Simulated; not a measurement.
## PbO2 monolayer (1T): heat capacity C_V against temperature, fitted and tested on a withheld row

System: PbO2 monolayer (1T), 1 Pb and 2 O in the cell. Cell as run: a = 3.414, b = 3.414, c = 28.308 Å, angles 90.0, 90.0, 120.0°, 3 atoms. From the study “PbO2 monolayer (1T): from the cell to its phonons”.

Method: DFT PBE, scalar-relativistic, plane waves, PAW. Settings shared by all rows: cutoff 420 eV, 12×12×1 k-mesh, 6×6×1 q-mesh, fixed occupations. Values taken over the cell's volume include its vacuum. The program's warnings: phonon interpolation lacks quadrupole term and symmetry narrowed by fft grid. Without the field, the optical modes at Γ span 305 to 414 cm⁻¹. In a sheet or slab the interpolated bending branch near Γ is rough, since the rotational sum rule isn't imposed. Spin-orbit coupling is left out, which can matter for the heavy elements here. The starting cell was built on a prototype and not taken from a measurement. These are harmonic frequencies at zero temperature: anharmonic shifts, linewidths and thermal expansion are left out.

Harmonic thermodynamic functions per atom, from the density of states. Interpolated from a 6×6×1 q mesh.

Computed values, one withheld:

| temperature (K) | heat capacity C_V (J/mol-atom/K) |
| --- | --- |
| 0 | 0.00 |
| 100 | 9.42 |
| 200 | 17.20 |
| 300 | 20.79 |
| 400 | 22.43 |
| 500 | 23.27 |
| 600 | 23.76 |
| 700 | 24.06 |
| 800 | ? |
| 900 | 24.40 |
| 1000 | 24.50 |

**Question.** What heat capacity C_V should the row at temperature = 800 K hold? Fit a suitable law to the other rows.

**Law.** At high temperature the harmonic heat capacity approaches 3R as C_V = 3R (1 − Θ²/20T² + b/T⁴), a parabola in 1/T², with Θ the second-moment Debye temperature. Only rows above 0.85 × 3R are used. In symbols, C_V = c0 + c1 w + c2 w², w = 10⁴/T², with heat capacity C_V in J/mol-atom/K.

**Fit.** Least squares on 6 rows gives c0 = 24.9368, c1 = -44.3119 and c2 = 67.1626.

| temperature (K) | w | computed | fit | computed − fit |
| --- | --- | --- | --- | --- |
| 400 | 0.0625 | 22.43 | 22.430 | 0.000 |
| 500 | 0.04 | 23.27 | 23.272 | -0.002 |
| 600 | 0.027778 | 23.76 | 23.758 | 0.002 |
| 700 | 0.020408 | 24.06 | 24.060 | 0.000 |
| 900 | 0.012346 | 24.40 | 24.400 | 0.000 |
| 1000 | 0.01 | 24.50 | 24.500 | 0.000 |

The intercept, 24.94, stands against 3R = 24.94 J/(mol K). From the linear term, Θ = √(−20 × 10⁴ c1 / c0) = 596 K.

**Prediction.** At temperature = 800 K, w = 0.015625, so the law predicts 24.261 J/mol-atom/K. The computed value is 24.26 J/mol-atom/K, within one unit of its last digit of the prediction. The row lies between fitted rows, so this is an interpolation. The miss is of the size of the rounding of the printed values.

Cost of the run (DFPT phonons, PBE, PbO2, 3 atoms, k-mesh 12×12×1, cutoff 420 eV, q-mesh 6×6×1): 6.6 min of wall time on 4 threads of Intel Xeon Platinum 8375C at 2.90GHz (Ice Lake), shared host.

[Hosts, paths, dates, database ids (printed as entryN), source tags and the programs' standing remarks are cut or masked in the printed files.]
